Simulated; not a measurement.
# 1T-CaBr2 monolayer in a perpendicular field, part 2 of 4

Aim: how the 1T-CaBr2 monolayer screens a field along its normal, and what the field does to its bands. A positive field points along +c.

Plane-wave DFT, PBEsol-D3(BJ), built-in PAW (the session's first sound run).

So far, gap on the k-mesh (eV): step 2 (relaxation) 4.82.

## 3. Atoms held, field 0, start network

A sawtooth potential applies the field, turning back in the middle of the vacuum. With the dipole correction the typed value is the field outside the slab. The induced dipole is small, so the SCF threshold is tight.

The cell differs from the one that the last finished run ended in (c 37.024 → 21.155 Å).

The input, input.yaml:

```yaml
crystal:
  lattice:
    - [4.1359349357, 0.0, 0.0]
    - [-2.0679674679, 3.5818247227, 0.0]
    - [0.0, 0.0, 21.154671436]
  atoms:
    - { symbol: Br, position: [0.6666666667, 0.3333333333, 0.4254379477] }
    - { symbol: Ca, position: [0.0, 0.0, 0.5] }
    - { symbol: Br, position: [0.3333333333, 0.6666666667, 0.5745620523] }
kpoints:
  mp_grid: { grid: [12, 12, 1] }
  band_path:
    path: [[0, 0, 0], [0.5, 0, 0], [0.33333333, 0.33333333, 0], [0, 0, 0]]
    npoints: 16
hamiltonian:
  xc: pbesol
  dispersion: d3bj
scf:
  occupations: { method: fermi_dirac, width: 0.02585 }
  convergence: { dr2_threshold: 1.0e-10 }
efield:
  axis: 3
  dipole_correction: true
  ramp_position: 0.97
  ramp_width: 0.06
  amplitude: 0
output:
  dos: { projected: true, e_range: [-6, 5] }
  bader: true
  write_potential: true
  write_density: true
  volumetric_format: npy
  elf: true
```

The run is started by

```sh
dft run input.yaml --threads 4 --pin off --max-ram 6144MiB --backend cpu --events-out ev --progress --plain --runs-dir out
```

Numbers of over 12 decimals in the logs are rounded to 6 here.

Log:

```text
[...]
Crystal: 3 atoms, lattice volume = 313.389 Å³
Basis set: ecut = 420 eV, 6023 PW (Γ)
Bands: 16, of which v1, the nominal top of the filled ones, is band 12 counted from 1 (11 counted from 0)
Symmetry: 6 space group operations
k-points: 19 of 144 (time reversal used)
[...]
SCF iter   1: F=—  HF=-7273.258041 eV  |F-HF|=—  |Δ(HF+E_count)|=         —  Δρ=1.19e-3  dr2=6.49e-3  ethr=1.77e-3  p=0.000 e·Å  D=2.20e-14 V/Å  ΔV_dip=-0.00 eV  dr2_dipole=4.41e-9  V_vac-E_F(+/−)=5.10/5.10 eV  ⟨swp⟩=14.7  Hψ=3031  notcnv=0
efield: sawtooth ramp at fractional position 0.9700 (set: `efield.ramp_position`, or a place that a band, a saddle search or an elastic batch's reference lends), width 0.0600; the density the first Hamiltonian is built on has a dipole p = 0.000 e·Å; the dipole correction subtracts the counter field D = 2.20e-14 V/Å, which shifts the + side's vacuum level by -0.00 eV against the − side's; the planar-averaged density in the ramp window peaks in size at 5.4e-6 e/Å³
[...]
SCF iter   2: F=—  HF=-7273.257145 eV  |F-HF|=—  |Δ(HF+E_count)|=   8.96e-4  Δρ=5.09e-4  dr2=6.30e-4  ethr=2.70e-5  p=0.000 e·Å  D=3.57e-5 V/Å  ΔV_dip=-0.00 eV  dr2_dipole=1.69e-8  V_vac-E_F(+/−)=5.11/5.11 eV  ⟨swp⟩=2.5  Hψ=670  notcnv=0
[...]
SCF iter  10: F=-7273.257379 eV  HF=-7273.257379 eV  |F-HF|=0.00e0  |Δ(HF+E_count)|=  9.09e-12  Δρ=1.66e-8  dr2=1.38e-12  ethr=1.00e-12  p=0.000 e·Å  D=1.64e-8 V/Å  ΔV_dip=-0.00 eV  dr2_dipole=3.31e-15  V_vac-E_F(+/−)=5.14/5.14 eV  ⟨swp⟩=2.0  Hψ=584  notcnv=0
SCF 1 converged in 10 iterations: F = -7273.257379 eV  dr2 = 1.38e-12
[...]
NSCF: frozen V_eff on 49 k-points
efield: sawtooth ramp at fractional position 0.9700 (kept from the solve that this one continues, or follows in the run), width 0.0600; the density the first Hamiltonian is built on has a dipole p = 0.000 e·Å; the dipole correction subtracts the counter field D = 1.64e-8 V/Å, which shifts the + side's vacuum level by -0.00 eV against the − side's; the planar-averaged density in the ramp window peaks in size at 6.6e-8 e/Å³
WARN: The output density's exchange-correlation potential varies sharply where the density is thin. Do not read a vacuum level from v_tot or v_xc, or from such a field of the output density. On a cell that repeats whose density bears no net charge and no dipole along the vacuum's axis use v_es (v_loc + v_h of the components); under efield.dipole_correction with no amplitude use v_es + v_field, which holds any externa [...]
SCF converged after 10 iterations
Free energy (F): -7273.257379 eV
[...]
Internal energy: -7273.257379 eV  (E = F + TS)
E sigma→0 (E₀):  -7273.257379 eV
Fermi energy:    -2.239051 eV
Dipole field:    D = -0.000000 V/Å  (p = -0.000000 e·Å, saw-weighted, corrected)
Work function:   Φ+ = 5.1441 eV   Φ− = 5.1441 eV
Levels:          The Fermi level and band energies are counted from a zero that moves with the ramp; work functions are not
[...]
--- Band table (eV; the first three rows and the last of 19) ---
  k-point 0: bands = [... 8 lower, -5.4006, -4.9231, -4.6462, -4.6462, 0.7089, 1.0865, 1.0865, 1.4350]
  k-point 1: bands = [... 8 lower, -5.4003, -4.8446, -4.8116, -4.6889, 0.8811, 1.0496, 1.1689, 1.4506]
  k-point 2: bands = [... 8 lower, -5.3992, -5.1941, -4.8014, -4.7721, 0.7580, 1.3902, 1.4955, 1.5342]
  k-point 18: bands = [... 8 lower, -6.2006, -5.5317, -5.2983, -5.2983, 1.4402, 1.5517, 1.5517, 2.7867]
--- Bader charges: 3 sites ---
  site symbol  charge [e]  shift [e]
     0     Br     -0.7428     0.0001
     1     Ca      1.4855     0.0002
     2     Br     -0.7428     0.0001
  estimated error of the sums over rays = 3.6e-4 e
```

Wall time 12 s (4 threads of Intel Xeon Platinum 8259CL at 2.50GHz (Skylake/Cascade Lake), shared host); peak memory 0.57 GiB; 48 s of CPU time.

Numbers from this step:

| Item | Value |
| --- | --- |
| dipole along the normal | -7.87e-8 e·Å |
| gap along the path | 4.819 eV |
| smallest direct gap along the path | 5.289 eV |
| ionisation energy, upper face | 7.551 eV |
| electron affinity, upper face | 2.732 eV |
| gap, the smaller of path and mesh | 4.819 eV |

Running mean over a fixed 2.8 Å (it still follows the layers) of the planar mean; the ramp of the sawtooth is left out. Table of electron's electrostatic potential energy less the Fermi level by z:

z (Å), electron's electrostatic potential energy less the Fermi level (eV) and a bar from the least value:
```
     2.94       5.14 ##############################
     3.38       5.14 ##############################
     3.82       5.14 ##############################
     4.11       5.14 ##############################
     4.55       5.14 ##############################
     4.99       5.14 ##############################
     5.44       5.14 ##############################
     5.88       5.13 ##############################
     6.17       5.10 ##############################
     6.61       4.97 #############################
     7.05       4.39 ############################
     7.49       2.81 #######################
     7.93       0.83 ##################
     8.37      -0.71 ##############
     8.67      -1.58 ###########
     9.11      -3.29 ######
     9.55      -4.98 #
     9.99      -5.50 
    10.43      -5.22 #
    10.72      -5.22 #
    11.16      -5.50 
    11.61      -4.98 #
    12.05      -3.29 ######
    12.49      -1.58 ###########
    12.78      -0.71 ##############
    13.22       0.83 ##################
    13.66       2.81 #######################
    14.10       4.39 ############################
    14.54       4.97 #############################
    14.98       5.10 ##############################
    15.28       5.13 ##############################
    15.72       5.14 ##############################
    16.16       5.14 ##############################
    16.60       5.14 ##############################
    17.04       5.14 ##############################
    17.34       5.14 ##############################
    17.78       5.14 ##############################
    18.22       5.14 ##############################
```

The density of states has structure finer than the step of the table below, so its rows give means over 0.2 eV, whole bins alone (the curve runs from -6 to 3.37 eV). Peaks (eV: height): -4.13: 12.5, -3.99: 13.5, -3.16: 30.6, -2.99: 10.6, -2.55: 8.48, 3.04: 4.95.

Table of density of states by energy, zero at the Fermi level of the run, which the smearing sets inside the gap; means over each step:

```tsv
energy (eV)	density of states (states/eV a cell)
-4.8	0
-4.6	0.647
-4.4	3.01
-4.2	6.69
-4.0	5.57
-3.8	2.38
-3.6	1.94
-3.4	5.28
-3.2	15.7
-3.0	7.81
-2.8	5.43
-2.6	5.46
-2.4	0.631
-2.2	0
-2.0	0
-1.8	0
-1.6	0
-1.4	0
-1.2	0
-1.0	0
-0.8	0
-0.6	0
-0.4	0
-0.2	0
0.0	0
0.2	0
0.4	0
0.6	0
0.8	0
1.0	0
1.2	0
1.4	0
1.6	0
1.8	0
2.0	0
2.2	0
2.4	0.506
2.6	1.87
2.8	2.15
3.0	3.34
3.2	1.77
```

Projected DOS per atom over height of the atomic layer and energy from the Fermi level. Layers: Br Ca Br from below.

Ten even steps from '0' (0.00 states/eV) to '9' (4.91 states/eV), each cell a mean:
```
000
000
000
000
000
000
000
000
000
000
000
000
000
101
606
909
202
505
101
000
000
000
```
Columns: height of the atomic layer (Å) from 9 to 12.2; rows upwards: energy from the Fermi level (eV) from -5.96 to 3.31.

The electronic bands at the labelled points (eV, zero at the Fermi level of the run, which the smearing sets inside the gap):

```tsv
point	band 9	band 10	band 11	band 12	band 13	band 14	band 15	band 16
Γ	-3.16	-2.68	-2.41	-2.41	2.95	3.33	3.33	3.67
halfway	-3.30	-3.16	-2.71	-2.57	2.78	3.88	3.93	4.10
M	-3.12	-3.09	-3.03	-3.01	2.41	4.42	4.54	4.84
halfway	-3.42	-3.22	-3.05	-3.03	2.86	4.17	4.20	4.91
K	-3.96	-3.29	-3.06	-3.06	3.68	3.79	3.79	5.03
halfway	-3.36	-3.25	-2.86	-2.60	3.12	3.36	4.26	4.37
Γ	-3.16	-2.68	-2.41	-2.41	2.95	3.33	3.33	3.67
```

The electronic bands as a text plot (rows in eV, shown from -4.6 to 3.7 only):

```
    3.5 |+++++++                       ++ ++++++++++++++++  +++++
    3.2 |+++++++                     ++         +++++++++++++++++
    2.8 |++     +++++             +++                           +
    2.5 |            +++++++++++++
    2.1 |
    1.8 |
    1.4 |
    1.1 |
    0.8 |
    0.4 |
    0.1 |
   -0.3 |
   -0.6 |
   -1.0 |
   -1.3 |
   -1.7 |
   -2.0 |
   -2.3 |******                                             *****
   -2.7 |*****************                      *****************
   -3.0 |********************************************* **********
   -3.4 |  *****   *******       ************************ *****
   -3.7 |       *****                ***  ******    ******
   -4.1 |      *********************************************
   -4.4 |******       *****************      ****           *****
         Γ                   M           K                      Γ
```

Valence density in the ca plane at fractional y = 0.000, with atoms of Ca within 0.2 Å of it. It is the smooth field of the valence electrons, not physical close to the nuclei.

Ten steps, logarithmic in the rise over the least value, from '0' (0.0 e/Å³) to '9' (6.5 e/Å³), each cell a mean:
```
00000000000000000000025899731000000000000000
00000000000000000000113677521100000000000000
00000000000000000011222333222110000000000000
00000000000000000112222111222221000000000000
00000000000000000123332111233321000000000000
00000000000000000123332111233321000000000000
00000000000000000122332111223321000000000000
00000000000000000012222222222211000000000000
00000000000000000001113455321110000000000000
00000000000000000000125788631000000000000000
00000000000000000000026999741000000000000000
```
Columns run along c (16.0 Å, from fractional 0.08 to 0.84 of the cell), rows up along a (4.1 Å). Atoms in or near the plane, at fractional coordinates: Ca at (0.50, 0.00).

Electrostatic potential energy in the ca plane at fractional y = 0.000, with atoms of Ca within 0.2 Å of it. With pseudopotentials it is smooth inside the atoms' cores, unlike the true potential.

Ten even steps from '0' (-24 eV) to '9' (3 eV), each cell a mean:
```
99999999999999999999861000047899999999999999
99999999999999999999874100368999999999999999
99999999999999999999887545678999999999999999
99999999999999999999888877888899999999999999
99999999999999999998888888888889999999999999
99999999999999999998888888888889999999999999
99999999999999999998888888888899999999999999
99999999999999999999887766788999999999999999
99999999999999999999876312578999999999999999
99999999999999999999863000157899999999999999
99999999999999999999861000047899999999999999
```
Columns run along c (16.0 Å, from fractional 0.08 to 0.84 of the cell; values clipped at the 3rd and 97th percentile), rows up along a (4.1 Å). Atoms in or near the plane, at fractional coordinates: Ca at (0.50, 0.00).

ELF in the ca plane at fractional y = 0.000, with atoms of Ca within 0.2 Å of it. It is the smooth field of the valence electrons, not physical close to the nuclei.

Ten even steps from '0' (0.00) to '9' (0.85), each cell a mean:
```
00000000000000000000017999930000000000000000
00000000000000000001103899510110000000000000
00000000000000001235521132114542100000000000
00000000000000012467874100268875310000000000
00000000000000013688986301589987421000000000
00000000000000014689987311589987521000000000
00000000000000013578885201478886420000000000
00000000000000001356652010136664210000000000
00000000000000000123211576212321000000000000
00000000000000000000005999820000000000000000
00000000000000000000018999940000000000000000
```
Columns run along c (16.0 Å, from fractional 0.08 to 0.84 of the cell), rows up along a (4.1 Å). Atoms in or near the plane, at fractional coordinates: Ca at (0.50, 0.00).

The gap is 4.82 eV, with the valence edge 7.55 eV and the conduction edge 2.73 eV under the upper vacuum level.

## 4. Atoms held, field 0.05 V/Å

Changes to input.yaml since step 3:

```diff
@@ -25,6 +25,4 @@
   ramp_width: 0.06
-  amplitude: 0
+  amplitude: 0.05
 output:
-  dos: { projected: true, e_range: [-6, 5] }
-  bader: true
   write_potential: true
@@ -32,2 +30 @@
   volumetric_format: npy
-  elf: true
```

Log:

```text
[...]
Crystal: 3 atoms, lattice volume = 313.389 Å³
Basis set: ecut = 420 eV, 6023 PW (Γ)
Bands: 16, of which v1, the nominal top of the filled ones, is band 12 counted from 1 (11 counted from 0)
Symmetry: 6 space group operations
k-points: 19 of 144 (time reversal used)
[...]
--- Band table (eV; the first three rows and the last of 19) ---
  k-point 0: bands = [... 8 lower, -5.4011, -4.9230, -4.6459, -4.6459, 0.7078, 1.0864, 1.0864, 1.4333]
  k-point 1: bands = [... 8 lower, -5.4008, -4.8449, -4.8109, -4.6886, 0.8801, 1.0490, 1.1689, 1.4490]
  k-point 2: bands = [... 8 lower, -5.3997, -5.1937, -4.8010, -4.7720, 0.7578, 1.3901, 1.4953, 1.5302]
  k-point 18: bands = [... 8 lower, -6.1886, -5.5314, -5.3119, -5.2844, 1.4400, 1.5512, 1.5521, 2.7830]
[key lines of the parts left out:]
SCF converged after 10 iterations
Free energy (F): -7273.257822 eV
Fermi energy:    -2.238967 eV
Dipole field:    D = 0.010219 V/Å  (p = 0.017699 e·Å, saw-weighted, corrected)
```

Elapsed: 5.4 s, on 4 threads; peak memory 0.54 GiB.

The dipole is 0.0177 e·Å, and the gap 4.819 eV.

## 5. Single point, field -0.05 V/Å

Changes to input.yaml since step 4:

```diff
@@ -25,3 +25,3 @@
   ramp_width: 0.06
-  amplitude: 0.05
+  amplitude: -0.05
 output:
```

Log:

```text
[...]
Crystal: 3 atoms, lattice volume = 313.389 Å³
Basis set: ecut = 420 eV, 6023 PW (Γ)
Bands: 16, of which v1, the nominal top of the filled ones, is band 12 counted from 1 (11 counted from 0)
Symmetry: 6 space group operations
k-points: 19 of 144 (time reversal used)
[...]
--- Band table (eV; the first three rows and the last of 19) ---
  k-point 0: bands = [... 8 lower, -5.4011, -4.9230, -4.6459, -4.6459, 0.7078, 1.0864, 1.0864, 1.4333]
  k-point 1: bands = [... 8 lower, -5.4008, -4.8449, -4.8109, -4.6886, 0.8801, 1.0490, 1.1689, 1.4490]
  k-point 2: bands = [... 8 lower, -5.3997, -5.1937, -4.8010, -4.7720, 0.7578, 1.3901, 1.4953, 1.5302]
  k-point 18: bands = [... 8 lower, -6.1886, -5.5314, -5.3119, -5.2844, 1.4400, 1.5512, 1.5521, 2.7830]
[key lines of the parts left out:]
SCF converged after 10 iterations
Free energy (F): -7273.257822 eV
Fermi energy:    -2.238967 eV
Dipole field:    D = -0.010219 V/Å  (p = -0.017699 e·Å, saw-weighted, corrected)
```

It took 5.4 s on 4 threads; peak memory 0.54 GiB; 20 s of CPU time.

The dipole is -0.0177 e·Å, and the gap 4.819 eV.

## 6. Atoms held, field 0.1 V/Å

Changes to input.yaml since step 5:

```diff
@@ -23,5 +23,5 @@
   dipole_correction: true
-  ramp_position: 0.97
-  ramp_width: 0.06
-  amplitude: -0.05
+  ramp_position: 0.948
+  ramp_width: 0.104
+  amplitude: 0.1
 output:
```

Log:

```text
[...]
Crystal: 3 atoms, lattice volume = 313.389 Å³
Basis set: ecut = 420 eV, 6023 PW (Γ)
Bands: 16, of which v1, the nominal top of the filled ones, is band 12 counted from 1 (11 counted from 0)
Symmetry: 6 space group operations
k-points: 19 of 144 (time reversal used)
[...]
--- Band table (eV; the first three rows and the last of 19) ---
  k-point 0: bands = [... 8 lower, -5.4025, -4.9227, -4.6451, -4.6451, 0.7043, 1.0862, 1.0862, 1.4282]
  k-point 1: bands = [... 8 lower, -5.4023, -4.8458, -4.8089, -4.6877, 0.8772, 1.0475, 1.1686, 1.4439]
  k-point 2: bands = [... 8 lower, -5.4015, -5.1925, -4.7999, -4.7717, 0.7573, 1.3899, 1.4943, 1.5185]
  k-point 18: bands = [... 8 lower, -6.1772, -5.5304, -5.3254, -5.2705, 1.4396, 1.5504, 1.5523, 2.7789]
[key lines of the parts left out:]
SCF converged after 10 iterations
Free energy (F): -7273.259149 eV
Fermi energy:    -2.238729 eV
Dipole field:    D = 0.020434 V/Å  (p = 0.035389 e·Å, saw-weighted, corrected)
```

The job ended after 5.5 s (4 threads; peak memory 0.54 GiB; 20 s of CPU time).

The dipole is 0.0354 e·Å, and the gap 4.818 eV.

## 7. Atoms held, field 0.2 V/Å

Changes to input.yaml since step 6:

```diff
@@ -25,3 +25,3 @@
   ramp_width: 0.104
-  amplitude: 0.1
+  amplitude: 0.2
 output:
```

Log:

```text
[...]
Crystal: 3 atoms, lattice volume = 313.389 Å³
Basis set: ecut = 420 eV, 6023 PW (Γ)
Bands: 16, of which v1, the nominal top of the filled ones, is band 12 counted from 1 (11 counted from 0)
Symmetry: 6 space group operations
k-points: 19 of 144 (time reversal used)
[...]
--- Band table (eV; the first three rows and the last of 19) ---
  k-point 0: bands = [... 8 lower, -5.4082, -4.9215, -4.6418, -4.6418, 0.6895, 1.0851, 1.0851, 1.4038]
  k-point 1: bands = [... 8 lower, -5.4082, -4.8484, -4.8020, -4.6841, 0.8644, 1.0410, 1.1676, 1.4214]
  k-point 2: bands = [... 8 lower, -5.4084, -5.1878, -4.7953, -4.7705, 0.7552, 1.3889, 1.4666, 1.4950]
  k-point 18: bands = [... 8 lower, -6.1563, -5.5265, -5.3517, -5.2423, 1.4380, 1.5483, 1.5521, 2.7694]
[key lines of the parts left out:]
SCF converged after 10 iterations
Free energy (F): -7273.264458 eV
Fermi energy:    -2.237791 eV
Dipole field:    D = 0.040874 V/Å  (p = 0.070789 e·Å, saw-weighted, corrected)
```

It took 5.5 s on 4 threads; peak memory 0.54 GiB; 21 s of CPU time.

The dipole is 0.0708 e·Å, and the gap 4.813 eV.

## 8. Single point, field 0.3 V/Å

Changes to input.yaml since step 7:

```diff
@@ -23,6 +23,8 @@
   dipole_correction: true
-  ramp_position: 0.948
-  ramp_width: 0.104
-  amplitude: 0.2
+  ramp_position: 0.9446
+  ramp_width: 0.1108
+  amplitude: 0.3
 output:
+  dos: { projected: true, e_range: [-6, 5] }
+  bader: true
   write_potential: true
@@ -30 +32,2 @@
   volumetric_format: npy
+  elf: true
```

Log:

```text
[...]
Crystal: 3 atoms, lattice volume = 313.389 Å³
Basis set: ecut = 420 eV, 6023 PW (Γ)
Bands: 16, of which v1, the nominal top of the filled ones, is band 12 counted from 1 (11 counted from 0)
Symmetry: 6 space group operations
k-points: 19 of 144 (time reversal used)
[...]
k-point 2: bands = [... 8 lower, -5.4196, -5.1803, -4.7880, -4.7686, 0.7515, 1.3777, 1.3872, 1.4907]
  k-point 18: bands = [... 8 lower, -6.1382, -5.5202, -5.3768, -5.2140, 1.4352, 1.5454, 1.5511, 2.7582]
--- Bader charges: 3 sites ---
  site symbol  charge [e]  shift [e]
     0     Br     -0.7524     0.0001
     1     Ca      1.4855     0.0002
     2     Br     -0.7331     0.0001
  estimated error of the sums over rays = 3.7e-4 e
[key lines of the parts left out:]
SCF converged after 10 iterations
Free energy (F): -7273.273307 eV
Fermi energy:    -2.236286 eV
Dipole field:    D = 0.061324 V/Å  (p = 0.106206 e·Å, saw-weighted, corrected)
```

It took 12 s on 4 threads; peak memory 0.56 GiB; 48 s of CPU time.

The dipole is 0.106 e·Å, and the gap 4.805 eV.

[end of part 2 of 4]

[Logs are printed without paths, hosts, clocks, repeated set-up lines and the standing remarks that a program may print on its own settings, such as how far it seeks lower states.]

[Hosts, paths, dates, database ids (printed as entryN), source tags and the programs' standing remarks are cut or masked in the printed files.]

[Maps of the electrostatic potential energy from the program leave out the sawtooth potential of an applied field or a dipole correction, so their vacuum need not be flat; planar profiles and work functions include it.]
